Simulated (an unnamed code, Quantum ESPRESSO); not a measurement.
# Charging alpha-Ga2S3 ferroelectric layer, 1 layer, part 4 of 5

Wanted: the capacitance of alpha-Ga2S3 ferroelectric layer, 1 layer by the effective screening medium.

Quantum ESPRESSO 7.5; plane-wave DFT, PBEsol, GBRV ultrasoft pseudopotentials; geometry by the unnamed code with PAW datasets.

So far. Step 8 (SCF with pw.x: charge 0.0692 e): The electrode's potential over the Fermi level goes from 10.139 to 13.597 eV, the far face's from 5.370 to 5.411 eV. Step 8 (SCF with pw.x: charge 0.0692 e): Gauss's law asks for a slope of 180.95 q/A = 1.089 eV/Å in the gap; the run gives 1.088.

### 10. Ground state: between two electrodes with a field of 0.004 Ry/bohr

bc2 puts electrodes at both ends of the cell; esm_efield times the cell length sets the bias between them, and the slab stays neutral.

Input file bc2.in:

```
&control
  prefix = 'bc2'
  outdir = './out'
  pseudo_dir = './pseudo'
  calculation = 'scf'
  tprnfor = .true.
/
&system
  ibrav = 0
  nat = 5
  ntyp = 2
  ecutwfc = 40
  ecutrho = 200
  occupations = 'smearing'
  smearing = 'fd'
  degauss = 0.004
  assume_isolated = 'esm'
  esm_bc = 'bc2'
  esm_efield = 0.004
/
&electrons
  conv_thr = 1e-07
  mixing_beta = 0.4
  electron_maxstep = 120
  mixing_mode = 'local-TF'
/
ATOMIC_SPECIES
  S   32.0600  s_pbesol_v1.4.uspp.F.UPF
  Ga  69.7230  ga_pbesol_v1.4.uspp.F.UPF
CELL_PARAMETERS angstrom
  3.64441081233676 0.00000000000000 -0.00000000000000
  -1.82220540616838 3.15615234531031 -0.00000000000000
  -0.00000000000000 -0.00000000000000 22.20428548600000
ATOMIC_POSITIONS crystal
  S   -0.000000000000 -0.000000000000 -0.134058318941
  Ga  0.333333333333 0.666666666667 -0.086622280706
  S   0.333333333333 0.666666666667 0.013196703256
  Ga  0.666666666667 0.333333333333 0.082795522556
  S   -0.000000000000 -0.000000000000 0.134058318941
K_POINTS automatic
  24 24 1 0 0 0
```

Command:

```sh
$ OMP_NUM_THREADS=1 mpirun -n 4 pw.x -nk 4 -in bc2.in > bc2.out
```

What it wrote:

```text
[banner, memory and clock lines left out]
Program PWSCF v.7.5 starts
[citation notice left out]

[...]
Message from routine setup:
[...]
bravais-lattice index     =            0
     lattice parameter (alat)  =       6.8869  a.u.
     unit-cell volume          =    1723.5294 (a.u.)^3
     number of atoms/cell      =            5
     number of atomic types    =            2
     number of electrons       =        56.00
     number of Kohn-Sham states=           34
     kinetic-energy cutoff     =      40.0000  Ry
     charge density cutoff     =     200.0000  Ry
     scf convergence threshold =      1.0E-07
     mixing beta               =       0.4000
     number of iterations used =            8  local-TF  mixing
     Exchange-correlation= SLA  PW   PSX  PSC
                           (   1   4  10   8   0   0   0)

     Effective Screening Medium Method
     Boundary Conditions: Metal-Slab-Metal
     total charge in unit cell        =   0.0000
     field strength                   =   0.0040 Ry/a.u.
     grid points for fit at edges     =        4

[...]
PseudoPot. # 1 for S  read from file:
     ./pseudo/s_pbesol_v1.4.uspp.F.UPF
     Pseudo is Ultrasoft + core correction, Zval =  6.0
     Generated by new atomic code, or converted to UPF format
     Using radial grid of  907 points,  6 beta functions with:
                l(1) =   0
                l(2) =   0
                l(3) =   1
                l(4) =   1
                l(5) =   2
                l(6) =   2
     Q(r) pseudized with  8 coefficients,  rinner =    1.300   1.300   1.300
                                                       1.300   1.300

     PseudoPot. # 2 for Ga read from file:
     ./pseudo/ga_pbesol_v1.4.uspp.F.UPF
     Pseudo is Ultrasoft + core correction, Zval = 19.0
     Generated by new atomic code, or converted to UPF format
     Using radial grid of  871 points,  6 beta functions with:
                l(1) =   0
                l(2) =   0
                l(3) =   1
                l(4) =   1
                l(5) =   2
                l(6) =   2
     Q(r) pseudized with  8 coefficients,  rinner =    1.250   1.250   1.250
                                                       1.250   1.250

     atomic species   valence    mass     pseudopotential
     S                 6.00    32.06000     S ( 1.00)
     Ga               19.00    69.72300     Ga( 1.00)

      6 Sym. Ops. (no inversion) found

[...]
number of k points=    61  Fermi-Dirac smearing, width (Ry)=  0.0040
[...]
Dense  grid:    82377 G-vectors     FFT dimensions: (  32,  32, 192)

     Smooth grid:    58753 G-vectors     FFT dimensions: (  27,  27, 180)

     Initial potential from superposition of free atoms

     starting charge      53.9999, renormalised to      56.0000

     negative rho (up, down):  2.412E-03 0.000E+00
     Starting wfcs are   36 randomized atomic wfcs

     Self-consistent Calculation

     iteration #  1     ecut=    40.00 Ry     beta= 0.40
     Davidson diagonalization with overlap
     ethr =  1.00E-02,  avg # of iterations =  6.0

     negative rho (up, down):  5.911E-03 0.000E+00

     total energy              =    -902.71764068 Ry
     estimated scf accuracy    <       4.52064785 Ry

     iteration #  2     ecut=    40.00 Ry     beta= 0.40
[...]
negative rho (up, down):  2.649E-02 0.000E+00

[...]
total energy              =    -901.66181888 Ry
     estimated scf accuracy    <       2.09934308 Ry

     iteration #  3     ecut=    40.00 Ry     beta= 0.40
[...]
negative rho (up, down):  3.082E-02 0.000E+00

[...]
total energy              =    -902.09728836 Ry
     estimated scf accuracy    <       0.17811485 Ry

     iteration #  4     ecut=    40.00 Ry     beta= 0.40
[...]
c_bands:  1 eigenvalues not converged
     c_bands:  1 eigenvalues not converged
     c_bands:  1 eigenvalues not converged
     c_bands:  1 eigenvalues not converged
     c_bands:  1 eigenvalues not converged
     c_bands:  1 eigenvalues not converged
[...]
negative rho (up, down):  2.811E-02 0.000E+00

[...]
total energy              =    -902.23133664 Ry
     estimated scf accuracy    <       0.04538906 Ry

     iteration #  5     ecut=    40.00 Ry     beta= 0.40
[...]
c_bands:  1 eigenvalues not converged
     c_bands:  1 eigenvalues not converged
     c_bands:  1 eigenvalues not converged
     c_bands:  1 eigenvalues not converged
     c_bands:  1 eigenvalues not converged
     c_bands:  1 eigenvalues not converged
[...]
negative rho (up, down):  2.201E-02 0.000E+00

[...]
total energy              =    -902.23166413 Ry
     estimated scf accuracy    <       0.02227555 Ry

     iteration #  6     ecut=    40.00 Ry     beta= 0.40
[...]
c_bands:  1 eigenvalues not converged
     c_bands:  1 eigenvalues not converged
     c_bands:  3 eigenvalues not converged
     c_bands:  2 eigenvalues not converged
     c_bands:  1 eigenvalues not converged
     c_bands:  1 eigenvalues not converged
     c_bands:  1 eigenvalues not converged
[...]
negative rho (up, down):  1.971E-02 0.000E+00

[...]
total energy              =    -902.23819000 Ry
     estimated scf accuracy    <       0.00466768 Ry

[...]
iteration # 18     ecut=    40.00 Ry     beta= 0.40
[...]
c_bands:  1 eigenvalues not converged
     c_bands:  1 eigenvalues not converged
     c_bands:  1 eigenvalues not converged
     c_bands:  1 eigenvalues not converged
     c_bands:  1 eigenvalues not converged
     c_bands:  1 eigenvalues not converged
     c_bands:  1 eigenvalues not converged
     c_bands:  1 eigenvalues not converged
[...]
negative rho (up, down):  4.547E-04 0.000E+00

[...]
total energy              =    -902.24285525 Ry
     estimated scf accuracy    <       0.00000047 Ry

     iteration # 19     ecut=    40.00 Ry     beta= 0.40
[...]
c_bands:  1 eigenvalues not converged
     c_bands:  1 eigenvalues not converged
     c_bands:  1 eigenvalues not converged
     c_bands:  1 eigenvalues not converged
     c_bands:  1 eigenvalues not converged
     c_bands:  1 eigenvalues not converged
[...]
negative rho (up, down):  3.745E-04 0.000E+00

[...]
total energy              =    -902.24287985 Ry
     estimated scf accuracy    <       0.00000090 Ry

     iteration # 20     ecut=    40.00 Ry     beta= 0.40
[...]
c_bands:  1 eigenvalues not converged
     c_bands:  1 eigenvalues not converged
     c_bands:  1 eigenvalues not converged
     c_bands:  1 eigenvalues not converged
     c_bands:  1 eigenvalues not converged
     c_bands:  1 eigenvalues not converged
     c_bands:  1 eigenvalues not converged
[...]
negative rho (up, down):  3.689E-04 0.000E+00

[...]
total energy              =    -902.24287831 Ry
     estimated scf accuracy    <       0.00000015 Ry

     iteration # 21     ecut=    40.00 Ry     beta= 0.40
[...]
c_bands:  1 eigenvalues not converged
     c_bands:  1 eigenvalues not converged
     c_bands:  1 eigenvalues not converged
     c_bands:  1 eigenvalues not converged
[...]
negative rho (up, down):  3.598E-04 0.000E+00

[...]
End of self-consistent calculation

          k = 0.0000 0.0000 0.0000 (  7243 PWs)   bands (ev):

   -99.2019 -99.2019 -99.1670 -98.3887 -98.3690 -98.3690 -19.9871 -19.8348
   -19.8348 -19.7354 -19.7354 -19.0628 -19.0035 -19.0035 -18.9876 -18.9096
   -18.9096 -18.1353 -16.7249 -11.0900  -8.3991  -6.6909  -6.6909  -6.0462
    -5.3817  -5.3817  -5.1960  -5.1960  -3.3640  -2.1901  -0.6751   0.0117
     0.0125   0.6199

          k = 0.0000 0.0481 0.0000 (  7264 PWs)   bands (ev):

   -99.2020 -99.2020 -99.1671 -98.3888 -98.3691 -98.3691 -19.9874 -19.8403
   -19.8339 -19.7366 -19.7353 -19.0459 -19.0123 -19.0027 -18.9738 -18.9101
   -18.9094 -18.1193 -16.7102 -11.0809  -8.4063  -6.8272  -6.7186  -6.0509
    -5.5754  -5.4777  -5.2167  -5.1360  -3.2470  -2.0889  -0.5744  -0.1061
     0.0546   0.6208

[...]
the Fermi energy is    -4.1222 ev

!    total energy              =    -902.24289226 Ry
     estimated scf accuracy    <       0.00000003 Ry
     smearing contrib. (-TS)   =      -0.00000000 Ry
     internal energy E=F+TS    =    -902.24289226 Ry

     The total energy is F=E-TS. E is the sum of the following terms:
     one-electron contribution =  -16484.34062330 Ry
     hartree contribution      =    8237.85237045 Ry
     xc contribution           =    -121.06518909 Ry
     ewald contribution        =    7465.31054968 Ry

     convergence has been achieved in  21 iterations

     negative rho (up, down):  3.598E-04 0.000E+00

     Forces acting on atoms (cartesian axes, Ry/au):

     atom    1 type  1   force =    -0.00000000   -0.00000000    0.01010998
     atom    2 type  2   force =     0.00000000    0.00000000   -0.00211287
     atom    3 type  1   force =     0.00000000    0.00000000    0.00388850
     atom    4 type  2   force =    -0.00000000    0.00000000   -0.00314669
     atom    5 type  1   force =    -0.00000000   -0.00000000   -0.00835425

     Total force =     0.014195     Total SCF correction =     0.001671
     SCF correction compared to forces is large: reduce conv_thr to get better values

[...]
```

This step gave:

| Property | Result |
| --- | --- |
| Fermi energy | -4.122 eV |
| slope of the potential below | -0.2483 eV/Å |
| vacuum line at the lower end of the cell, over the Fermi level | 6.406 eV |
| slope of the potential above | -0.2483 eV/Å |
| vacuum line at the upper end of the cell, over the Fermi level | 4.122 eV |

The potential energy, planar mean oscillates, so the rows of the table below give means over windows of 1 Å about each position, cut where the curve ends. Its maxima inside the range that stand out by 2 % of the span (Å: eV): -0.7: 1.96, 1.0: -2.37, 2.3: -7.62, 5.0: 5.56. Its minima: -2.9: -12.0, 0.3: -8.94, 2.0: -8.51, 2.9: -10.3.

Electrostatic potential energy of an electron; zero at the Fermi level, which the smearing puts inside the gap. The potential energy, planar mean by z; means over each step:

z (Å), potential energy, planar mean (eV) and a bar from the least value:
```
      -11        6.3 ##############################
      -10        6.1 ##############################
       -9        5.9 #############################
       -8        5.6 #############################
       -7        5.4 ############################
       -6        5.1 ############################
       -5        4.8 ###########################
       -4        2.2 ######################
       -3       -9.7 
       -2       -9.2 #
       -1       -0.2 ##################
        0       -5.1 #########
        1       -4.4 ##########
        2       -8.0 ###
        3       -8.0 ###
        4        3.3 ########################
        5        5.5 ############################
        6        5.4 ############################
        7        5.1 ############################
        8        4.9 ###########################
        9        4.6 ###########################
       10        4.4 ##########################
```

The set field of 0.103 V/Å over 22.2 Å is a bias of 2.28 V; the two ends of the cell differ by 2.28 eV. The slope in the vacuum is 0.248 eV/Å in size, more than the set field: the sheet's own dipole step, 1.37 eV at zero charge, adds to what the vacuum must drop, and the slab carries little of it.

[end of part 4 of 5]

[Logs are printed without paths, hosts, clocks, repeated set-up lines and the standing remarks that a program may print on its own settings, such as how far it seeks lower states.]

[Hosts, paths, dates, database ids (printed as entryN), source tags and the programs' standing remarks are cut or masked in the printed files.]

[Maps of the electrostatic potential energy from the unnamed code leave out the sawtooth potential of an applied field or a dipole correction, so their vacuum need not be flat; planar profiles and work functions include it.]
